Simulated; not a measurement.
**How many bands does the GW gap of InTe (GaSe-type monolayer) need?**

How do accuracy and time trade against each other in G0W0 on InTe (GaSe-type monolayer)?

Program: an electronic-structure code. Level of theory: G0W0 on PBE, plane waves, PAW; PAW set soft_1. Results are calculated unless marked as measured.

## (1) The structure

The cell holds 4 atoms: 2 In and 2 Te. Its edges and angles: a = 4.388 Å, b = 4.388 Å, c = 34.400 Å, α = 90.0°, β = 90.0°, γ = 120.0°. Vacuum lies along c.

The structure was relaxed with PBE. The runs that relaxed it are not among those shown. Spin-orbit coupling is left out unless a step names it. The Coulomb interaction is cut off across the vacuum.

## (2) 246 empty bands, screening to 33 eV

Now the one-shot GW correction: screening in the RPA, then the self-energy of the levels asked for. This step takes PAW set soft_1 files.

input.yaml

```yaml
crystal:
  lattice:
    - [4.387624837, 0.0, 0.0]
    - [-2.1938124185, 3.7997945711, 0.0]
    - [0.0, 0.0, 34.4]
  atoms:
    - { symbol: In, position: [0.3333333333, 0.6666666667, 0.541019175] }
    - { symbol: In, position: [0.3333333333, 0.6666666667, 0.458980825] }
    - { symbol: Te, position: [0.6666666667, 0.3333333333, 0.5811509053] }
    - { symbol: Te, position: [0.6666666667, 0.3333333333, 0.4188490947] }
  periodic: [true, true, false]
kpoints:
  mp_grid: { grid: [6, 6, 1] }
hamiltonian:
  xc: pbe
  pseudopotentials: { kind: paw, paw: { folder: soft_1 } }
scf:
  occupations: { method: fixed }
gw:
  n_empty_bands: 246
  ecut_chi: 33.0
  qp_bands: [v2, c2]
  qp_kpoints: band_edges
  screening: { model: contour_deformation }
```

On the command line:

```console
dft run input.yaml --threads 3 --pin off --max-ram 92160MiB --backend cuda --events-out ev --progress --plain --runs-dir out --devices 1 --max-vram 13GiB
```

Numbers of over 12 decimals in the logs are rounded to 6 here.

The log of the run:

```text
GPUs: using 1 of 1 available (devices: 1).
Engine: dft, x86_64-unknown-linux-gnu
Pseudopotentials: kind: paw
Pseudopotential: In, paw, valence charge 13, recommended cutoff 420 eV (normal), soft_1/In.paw
Pseudopotential: Te, paw, valence charge 16, recommended cutoff 420 eV (normal), soft_1/Te.paw
Functional definition: PBE
  parameter kappa = 0.804
  parameter beta = 0.066725
  exchange = pbe_x(kappa = kappa, mu = beta*pi^2/3)
  correlation = pbe_c(beta = beta)
device memory: the entry about to start is reckoned to put 4.4 GiB on a device that reports 38.3 GiB free (of which the cap on the GPU budget leaves the run 13.0 GiB)
GPU FFT provider: cuFFT
GPU libraries: cuBLAS 13.8.2, cuFFT 12.4.0, cuSOLVER 12.3.4
Crystal: 4 atoms, lattice volume = 573.519 Å³
Basis set: ecut = 420 eV, 11293 PW (Γ)
Bands: 35, of which v1, the nominal top of the filled ones, is band 29 counted from 1 (28 counted from 0)
Symmetry: 12 space group operations
Space group: P-6m2 (ITA 187), of the structure as read, at distance tolerance 8.3e-5 Å
k-points: 7 of 36 (time reversal used)
Non-local potential: In, projectors of the file, l = 0: 2, l = 1: 2, l = 2: 2, l = 3: 1
Non-local potential: Te, projectors of the file, l = 0: 2, l = 1: 2, l = 2: 2, l = 3: 1
PAW form: soft (Blöchl's): semilocal exchange-correlation on the pseudo side does not see the compensation charge
PAW one-centre angular grid: In, 590 points (default); XC on 64 Gauss nodes
PAW one-centre angular grid: Te, 590 points (default); XC on 64 Gauss nodes
Initial density: superposition of atomic densities (neutral atoms: chi_scale 0, normalization atom)
Initial wavefunctions: pseudopotential atomic-orbital guess
GPU buffer pool allocated for 216000 grid points (all kernels)
GPU transforms: local potential and band sums: pruned to the plane-wave sphere, on 30×30×240
Functional: x = pbe(κ = 0.804, μ = 0.219515), c = pbe(β = 0.066725)
iter 1 solved again at ethr=1.62e-3 eV; its pass at ethr=3.10e-3 eV (dr2=9.38e-1 eV) is discarded
SCF iter   1: F=—  HF=-25157.464381 eV  |F-HF|=—  |Δ(HF+E_count)|=         —  Δρ=1.03e-2  dr2=9.38e-1  ethr=1.62e-3  ⟨swp⟩=1.4  Hψ=1323  notcnv=0  defer=26
preconditioner: auto → Resta (q_TF=auto, 1.862 Å⁻¹)  ε∞=1.6  [insulator: Δε(μ)=1.387 eV  Ē_g=12.830 eV  n_scr=74 (ndim 8)  ℏωp=9.6 eV  f_vac=0.718  ε∞_Penn≈1.6  vacuum switching on, ρ_ref=1.2e-2 e/Å³]
SCF iter   2: F=—  HF=-25157.314182 eV  |F-HF|=—  |Δ(HF+E_count)|=   1.50e-1  Δρ=5.65e-3  dr2=2.94e-1  ethr=1.62e-3  ⟨swp⟩=4.0  Hψ=434  notcnv=0  defer=28
SCF iter   3: F=—  HF=-25157.318515 eV  |F-HF|=—  |Δ(HF+E_count)|=   4.33e-3  Δρ=3.07e-3  dr2=2.12e-1  ethr=5.07e-4  ⟨swp⟩=4.0  Hψ=493  notcnv=0  defer=28
SCF iter   4: F=—  HF=-25157.288210 eV  |F-HF|=—  |Δ(HF+E_count)|=   3.03e-2  Δρ=9.46e-4  dr2=4.47e-3  ethr=3.65e-4  ⟨swp⟩=3.0  Hψ=311  notcnv=0  defer=28
SCF iter   5: F=—  HF=-25157.290146 eV  |F-HF|=—  |Δ(HF+E_count)|=   1.94e-3  Δρ=3.06e-4  dr2=5.50e-4  ethr=7.71e-6  ⟨swp⟩=3.6  Hψ=574  notcnv=0  defer=28
SCF iter   6: F=—  HF=-25157.290160 eV  |F-HF|=—  |Δ(HF+E_count)|=   1.37e-5  Δρ=1.31e-4  dr2=6.22e-5  ethr=9.48e-7  ⟨swp⟩=2.1  Hψ=381  notcnv=0  defer=28
SCF iter   7: F=—  HF=-25157.290212 eV  |F-HF|=—  |Δ(HF+E_count)|=   5.27e-5  Δρ=3.85e-5  dr2=1.11e-5  ethr=1.07e-7  ⟨swp⟩=3.0  Hψ=488  notcnv=0  defer=28
SCF iter   8: F=—  HF=-25157.290211 eV  |F-HF|=—  |Δ(HF+E_count)|=   1.69e-6  Δρ=1.42e-5  dr2=1.44e-6  ethr=1.92e-8  ⟨swp⟩=2.3  Hψ=417  notcnv=0  defer=28
SCF iter   9: F=-25157.290211 eV  HF=-25157.290211 eV  |F-HF|=3.07e-8  |Δ(HF+E_count)|=   1.35e-9  Δρ=3.52e-6  dr2=6.45e-8  ethr=1.72e-10  ⟨swp⟩=21.4  Hψ=1756  notcnv=0
SCF 1 converged in 9 iterations: F = -25157.290211 eV  dr2 = 6.45e-8
  greatest PAW one-centre occupation: 0.998 electrons in one spin orbital (limit 2), on the Te atom at site 2 (counted from 0), in its partial waves of l = 2
device memory: the entry about to start is reckoned to put 5.9 GiB (of the 6.0 GiB reckoned in all, the device holds 0.1 GiB already) on a device that reports 36.9 GiB free (of which the cap on the GPU budget leaves the run 12.9 GiB)
NSCF: frozen V_eff on 7 k-points
the band table was solved once the SCF had ended and its energy, with any forces and stress, was formed, with the checks that follow a solve (1388 applications of the Hamiltonian). They found nothing against the state; the energy, forces and stress were not computed again (output.eigenvalues in the input reference)
device memory: the entry about to start is reckoned to put 6.2 GiB on a device that reports 38.7 GiB free (of which the cap on the GPU budget leaves the run 13.0 GiB)
NSCF: frozen V_eff on 7 k-points
G₀W₀ screening: q 1/7
[... further progress lines ...]
SCF converged after 9 iterations
Free energy (F): -25157.290211 eV
Harris-Foulkes:  -25157.290211 eV  (|F-HF|=3.07e-8)
Internal energy: -25157.290211 eV  (E = F + TS)
E sigma→0 (E₀):  -25157.290211 eV
Fermi energy:    -5.433473 eV
--- Per-component energies (eV) ---
  E_band       = -1385.544811
  E_kinetic    = 778.202106
  E_local      = -114339.014793  (includes V_loc(G=0)·N_el)
  E_nonlocal   = 786.182944
  E_hartree    = 56558.370277
  E_xc         = -528.672975
  E_vxc        = -379.594015  (∫ρ·V_xc dr)
  E_paw        = -17761.913242  (= ΣΔE_a)
  E_vpaw       = -1348.064459  (= ΣTr[D̂ρ^β])
  E_aug_tail   = 0.000497  (compensation charges beyond the density's cutoff)
  E_ewald      = 49349.554976
  E_smearing   = -0.000000  (= −TS)
  E_closure    = -0.000000  (closes the sum)
  Σ components = -25157.290211   (vs F -25157.290211, Δ=0.00e0)
--- Band table (eV; the first three rows and the last of 7) ---
  k-point 0: bands = [... 25 lower, -5.8435, -5.7344, -5.7344, -5.4569, -4.0774, -3.1981, -1.6680 (-1.6680°), -1.6680 (-1.6680°), ... 2 higher]
  k-point 1: bands = [... 25 lower, -6.7290, -6.1619, -6.0151, -5.4335, -3.2797, -2.7545, -1.7343, -1.3533 (-1.3533°), ... 2 higher]
  k-point 2: bands = [... 25 lower, -6.9598, -6.6647, -6.4717, -5.9038, -3.5348, -3.2812, -1.4541, -1.3723, ... 2 higher]
  k-point 6: bands = [... 25 lower, -7.9625, -7.0148, -6.7006, -6.5220, -3.1261, -3.0667, -1.5542, -0.9350, ... 2 higher]
  ° read free of the cell's end (the report's vacuum.weakly_bound_levels)
--- G₀W₀: contour deformation, 6 samples at zero and on the imaginary axis and 2 off it, 36 q-points, 246 empty bands' worth ---
  eigenvalues of the whole cell's RPA ε∞ on this k-mesh (on a slab, of 1 + 4πα/V) = 1.2217, 3.3461, 3.3461; static W/v taken at q = 0 is 0.486787
  gw.qp_kpoints: band_edges: 7 of 7 stored k-points solved, in 1 pass; an edge of the gap read off the rows below is read off those points alone
    ik  band        ε_KS         Σx   Σc(E_QP)       V_xc       Z   E_QP_lin       E_QP  E_QP is
     0    28     -5.7344   -16.0322     1.5678   -14.3066  0.7361    -5.8930    -5.8922  root
     0    29     -5.4569   -13.9961     1.2738   -12.4408  0.7388    -5.7408    -5.7384  root
     0    30     -4.0774    -9.7468    -2.4709   -12.9852  0.7618    -3.2926    -3.3100  root
     0    31     -3.1981    -8.1379    -3.0316   -11.9053  0.7626    -2.4464    -2.4623  root
     1    28     -6.0151   -15.8199     1.6458   -13.9766  0.7321    -6.2138    -6.2125  root
     1    29     -5.4335   -14.3035     1.3135   -12.7269  0.7395    -5.6986    -5.6965  root
     1    30     -3.2797   -10.2823    -2.6853   -13.8503  0.7506    -2.3681    -2.3970  root
     1    31     -2.7545    -7.1725    -3.1256   -10.9306  0.7571    -2.1069    -2.1221  root
     2    28     -6.4717   -15.5982     1.8083   -13.5375  0.7243    -6.7264    -6.7240  root
     2    29     -5.9038   -14.3177     1.4204   -12.6131  0.7333    -6.1907    -6.1881  root
     2    30     -3.5348    -9.5615    -2.7101   -13.0908  0.7530    -2.6924    -2.7155  root
     2    31     -3.2812    -6.7907    -2.9056   -10.1819  0.7616    -2.7882    -2.7956  root
     3    28     -6.6656   -15.5276     1.8807   -13.3750  0.7208    -6.9403    -6.9374  root
     3    29     -6.4387   -13.9298     1.5776   -11.9970  0.7245    -6.7988    -6.7940  root
     3    30     -3.8912    -9.3862    -2.5954   -12.7556  0.7566    -3.0981    -3.1172  root
     3    31     -3.3155    -7.0206    -2.9038   -10.3991  0.7599    -2.8337    -2.8408  root
     4    28     -6.7094   -15.2226     1.8183   -13.1200  0.7194    -6.9970    -6.9938  root
     4    29     -5.6462   -14.5267     1.3918   -12.8760  0.7367    -5.9072    -5.9052  root
     4    30     -2.9781   -10.4888    -2.8450   -14.2805  0.7429    -1.9940    -2.0314  root
     4    31     -2.5407    -7.1324    -3.0247   -10.7038  0.7516    -1.9829    -1.9940  root
     5    28     -6.6639   -15.0475     2.0641   -12.6515  0.7023    -7.0009    -6.9958  root
     5    29     -6.2682   -14.2293     1.5465   -12.3638  0.7284    -6.5908    -6.5872  root
     5    30     -3.2848    -9.8637    -2.7632   -13.5016  0.7495    -2.3814    -2.4101  root
     5    31     -2.8128    -6.9343    -2.9477   -10.3447  0.7541    -2.3429    -2.3501  root
     6    28     -6.7006   -13.9420     1.5704   -12.0312  0.7289    -7.0451    -7.0408  root
     6    29     -6.5220   -15.1518     2.0456   -12.7840  0.7064    -6.8490    -6.8441  root
     6    30     -3.1261    -9.7590    -2.8749   -13.5295  0.7483    -2.1996    -2.2306  root
     6    31     -3.0667    -6.1339    -2.9115    -9.4207  0.7591    -2.6872    -2.6915  root
```

Elapsed: 23 s, on 1 × NVIDIA H100 80GB HBM3 (shared by 6 runs) with 3 threads of AMD EPYC 7R13 (Zen 3), shared host; peak memory 1.6 GiB; 28 s of CPU time.

This step gave:

| Item | Value |
| --- | --- |
| bands summed | 275 |
| plane waves in the screening matrix | 237 |
| q-points in the mesh | 36 |
| G0W0 gap on the mesh | 2.387 eV |
| k of the valence top | 0, 0.1667, 0 |
| k of the conduction bottom | 0, 0, 0 |
| starting gap on the mesh | 1.356 eV |
| Z at the valence top | 0.7395 |
| Z at the conduction bottom | 0.7618 |
| least direct G0W0 gap on the computed points | 2.428 eV |

The gap on the mesh goes from 1.36 eV to 2.39 eV, a correction of +1.03 eV. Between the two edge states, bare exchange in place of the xc potential would open the gap by 4.81 eV, and correlation takes back 3.78 eV.

## (3) 698 empty bands, screening to 66 eV

Bands and screening cutoff are moved together, since each hides the error of the other.

input.yaml, as its differences from that of step 2:

```diff
@@ -19,4 +19,4 @@
 gw:
-  n_empty_bands: 246
-  ecut_chi: 33.0
+  n_empty_bands: 698
+  ecut_chi: 66.0
   qp_bands: [v2, c2]
```

The log of the run:

```text
GPUs: using 1 of 1 available (devices: 1).
[...]
GPU FFT provider: cuFFT
GPU libraries: cuBLAS 13.8.2, cuFFT 12.4.0, cuSOLVER 12.3.4
Crystal: 4 atoms, lattice volume = 573.519 Å³
Basis set: ecut = 420 eV, 11293 PW (Γ)
Bands: 35, of which v1, the nominal top of the filled ones, is band 29 counted from 1 (28 counted from 0)
Symmetry: 12 space group operations
[...]
k-points: 7 of 36 (time reversal used)
[...]
GPU buffer pool allocated for 216000 grid points (all kernels)
[...]
SCF iter   9: F=-25157.290211 eV  HF=-25157.290211 eV  |F-HF|=3.07e-8  |Δ(HF+E_count)|=   1.35e-9  Δρ=3.52e-6  dr2=6.45e-8  ethr=1.72e-10  ⟨swp⟩=21.4  Hψ=1756  notcnv=0
SCF 1 converged in 9 iterations: F = -25157.290211 eV  dr2 = 6.45e-8
[...]
NSCF: frozen V_eff on 7 k-points
[...]
G₀W₀ screening: q 1/7
[... further progress lines ...]
SCF converged after 9 iterations
Free energy (F): -25157.290211 eV
[...]
Internal energy: -25157.290211 eV  (E = F + TS)
E sigma→0 (E₀):  -25157.290211 eV
Fermi energy:    -5.433473 eV
[...]
--- Band table (eV; the first three rows and the last of 7) ---
  k-point 0: bands = [... 25 lower, -5.8435, -5.7344, -5.7344, -5.4569, -4.0774, -3.1981, -1.6680 (-1.6680°), -1.6680 (-1.6680°), ... 2 higher]
  k-point 1: bands = [... 25 lower, -6.7290, -6.1619, -6.0151, -5.4335, -3.2797, -2.7545, -1.7343, -1.3533 (-1.3533°), ... 2 higher]
  k-point 2: bands = [... 25 lower, -6.9598, -6.6647, -6.4717, -5.9038, -3.5348, -3.2812, -1.4541, -1.3723, ... 2 higher]
  k-point 6: bands = [... 25 lower, -7.9625, -7.0148, -6.7006, -6.5220, -3.1261, -3.0667, -1.5542, -0.9350, ... 2 higher]
  ° read free of the cell's end (the report's vacuum.weakly_bound_levels)
[...]
bands read: the sum over 727 bands ends inside a degenerate multiplet in 1 slot, whose members it reads at an even weight; the widest, k=0: bands 727 to 728 (counted from 1) at 1/2 each
[...]
0    28     -5.7344   -16.0322     1.2159   -14.3066  0.7303    -6.2528    -6.2441  root
     0    29     -5.4569   -13.9961     0.9777   -12.4408  0.7344    -6.0457    -6.0345  root
     0    30     -4.0774    -9.7468    -2.7924   -12.9852  0.7592    -3.6265    -3.6314  root
     0    31     -3.1981    -8.1379    -3.3241   -11.9053  0.7616    -2.7471    -2.7549  root
     1    28     -6.0151   -15.8199     1.3084   -13.9766  0.7267    -6.5602    -6.5499  root
     1    29     -5.4335   -14.3035     0.9981   -12.7269  0.7351    -6.0230    -6.0120  root
     1    30     -3.2797   -10.2823    -3.0461   -13.8503  0.7471    -2.7497    -2.7579  root
     1    31     -2.7545    -7.1725    -3.3779   -10.9306  0.7558    -2.3693    -2.3744  root
[...]
6    28     -6.7006   -13.9420     1.2727   -12.0312  0.7265    -7.3550    -7.3386  root
     6    29     -6.5220   -15.1518     1.7628   -12.7840  0.7014    -7.1453    -7.1269  root
     6    30     -3.1261    -9.7590    -3.2447   -13.5295  0.7454    -2.5916    -2.6004  root
     6    31     -3.0667    -6.1339    -3.0746    -9.4207  0.7586    -2.8533    -2.8546  root
```

It took 50 s on 1 × NVIDIA H100 80GB HBM3 (shared by 6 runs) with 3 threads; peak memory 2.8 GiB.

This step gave:

```
bands summed                                 : 727
plane waves in the screening matrix          : 651
q-points in the mesh                         : 36
G0W0 gap on the mesh                         : 2.381 eV
k of the valence top                         : 0, 0.1667, 0
k of the conduction bottom                   : 0, 0, 0
starting gap on the mesh                     : 1.356 eV
Z at the valence top                         : 0.7351
Z at the conduction bottom                   : 0.7592
least direct G0W0 gap on the computed points : 2.403 eV
```

Against the run with 6×6×1 mesh, 246 empty bands, screening to 33 eV, PAW set soft_1 files, the gap moves by −0.006 eV.

## (4) 1502 empty bands, screening to 110 eV

input.yaml, as its differences from that of step 3:

```diff
@@ -18,5 +18,6 @@
   occupations: { method: fixed }
+  convergence: { dr2_threshold: 1.0e-10 }
 gw:
-  n_empty_bands: 698
-  ecut_chi: 66.0
+  n_empty_bands: 1502
+  ecut_chi: 110.0
   qp_bands: [v2, c2]
```

The log of the run:

```text
GPUs: using 1 of 1 available (devices: 1).
[...]
GPU FFT provider: cuFFT
GPU libraries: cuBLAS 13.8.2, cuFFT 12.4.0, cuSOLVER 12.3.4
Crystal: 4 atoms, lattice volume = 573.519 Å³
Basis set: ecut = 420 eV, 11293 PW (Γ)
Bands: 35, of which v1, the nominal top of the filled ones, is band 29 counted from 1 (28 counted from 0)
Symmetry: 12 space group operations
[...]
k-points: 7 of 36 (time reversal used)
[...]
1    31     -2.7545    -7.1726    -3.5063   -10.9307  0.7550    -2.5007    -2.5028  root
[...]
6    28     -6.7006   -13.9420     1.1295   -12.0313  0.7255    -7.5076    -7.4818  root
     6    29     -6.5221   -15.1518     1.6048   -12.7840  0.7003    -7.3176    -7.2850  root
     6    30     -3.1262    -9.7591    -3.4315   -13.5296  0.7439    -2.7839    -2.7873  root
     6    31     -3.0667    -6.1339    -3.1695    -9.4206  0.7579    -2.9491    -2.9495  root
[key lines of the parts left out:]
SCF converged after 12 iterations
Free energy (F): -25157.290211 eV
Fermi energy:    -5.433540 eV
```

Elapsed: 91 s, on 1 × NVIDIA H100 80GB HBM3 (shared by 6 runs) with 3 threads; peak memory 6.1 GiB; 2.1 min of CPU time.

This step gave:

```
bands summed                                 : 1531
plane waves in the screening matrix          : 1523
G0W0 gap on the mesh                         : 2.360 eV
k of the valence top                         : 0, 0.1667, 0
k of the conduction bottom                   : 0, 0, 0
starting gap on the mesh                     : 1.356 eV
least direct G0W0 gap on the computed points : 2.377 eV
```

Against the run with 6×6×1 mesh, 698 empty bands, screening to 66 eV, PAW set soft_1 files, the gap moves by −0.02 eV.

## (5) 2760 empty bands, screening to 165 eV

input.yaml, as its differences from that of step 4:

```diff
@@ -18,6 +18,5 @@
   occupations: { method: fixed }
-  convergence: { dr2_threshold: 1.0e-10 }
 gw:
-  n_empty_bands: 1502
-  ecut_chi: 110.0
+  n_empty_bands: 2760
+  ecut_chi: 165.0
   qp_bands: [v2, c2]
```

The log of the run:

```text
GPUs: using 1 of 1 available (devices: 1).
[...]
GPU FFT provider: cuFFT
GPU libraries: cuBLAS 13.8.2, cuFFT 12.4.0, cuSOLVER 12.3.4
Crystal: 4 atoms, lattice volume = 573.519 Å³
Basis set: ecut = 420 eV, 11293 PW (Γ)
Bands: 35, of which v1, the nominal top of the filled ones, is band 29 counted from 1 (28 counted from 0)
Symmetry: 12 space group operations
[...]
k-points: 7 of 36 (time reversal used)
[...]
2    31     -3.2812    -6.7907    -3.2880   -10.1819  0.7598    -3.1778    -3.1780  root
[...]
6    28     -6.7006   -13.9420     1.0551   -12.0312  0.7253    -7.5886    -7.5562  root
     6    29     -6.5220   -15.1518     1.5224   -12.7840  0.7000    -7.4078    -7.3674  root
     6    30     -3.1261    -9.7590    -3.5615   -13.5295  0.7434    -2.9159    -2.9172  root
     6    31     -3.0667    -6.1339    -3.2190    -9.4207  0.7578    -2.9989    -2.9990  root
[key lines of the parts left out:]
SCF converged after 9 iterations
Free energy (F): -25157.290211 eV
Fermi energy:    -5.433473 eV
```

Run time: 6.3 min. Hardware: 1 × NVIDIA H100 80GB HBM3 (shared by 6 runs) with 3 threads; peak memory 14 GiB.

This step gave:

* bands summed: 2789
* plane waves in the screening matrix: 2755
* G0W0 gap on the mesh: 2.319 eV
* k of the valence top: 0, 0.1667, 0
* k of the conduction bottom: 0, 0, 0
* starting gap on the mesh: 1.356 eV
* least direct G0W0 gap on the computed points: 2.335 eV

Against the run with 6×6×1 mesh, 1502 empty bands, screening to 110 eV, PAW set soft_1 files, the gap moves by −0.04 eV.

(Part 1 of 2 ends here.)

[Paths, hosts, dates, memory and timing lines, banners, echoed tables and standing remarks are left out of the program output.]

[Logs are printed without paths, hosts, clocks, repeated set-up lines and the standing remarks that a program may print on its own settings, such as how far it seeks lower states.]

[Runs of the session that timed out or met a known fault of the program may be left out.]

[Cells called generated may have been cut or substituted from an entry of the Crystallography Open Database or the Materials Project.]

[Hosts, paths, dates, database ids (printed as entryN), source tags and the programs' standing remarks are cut or masked in the printed files.]
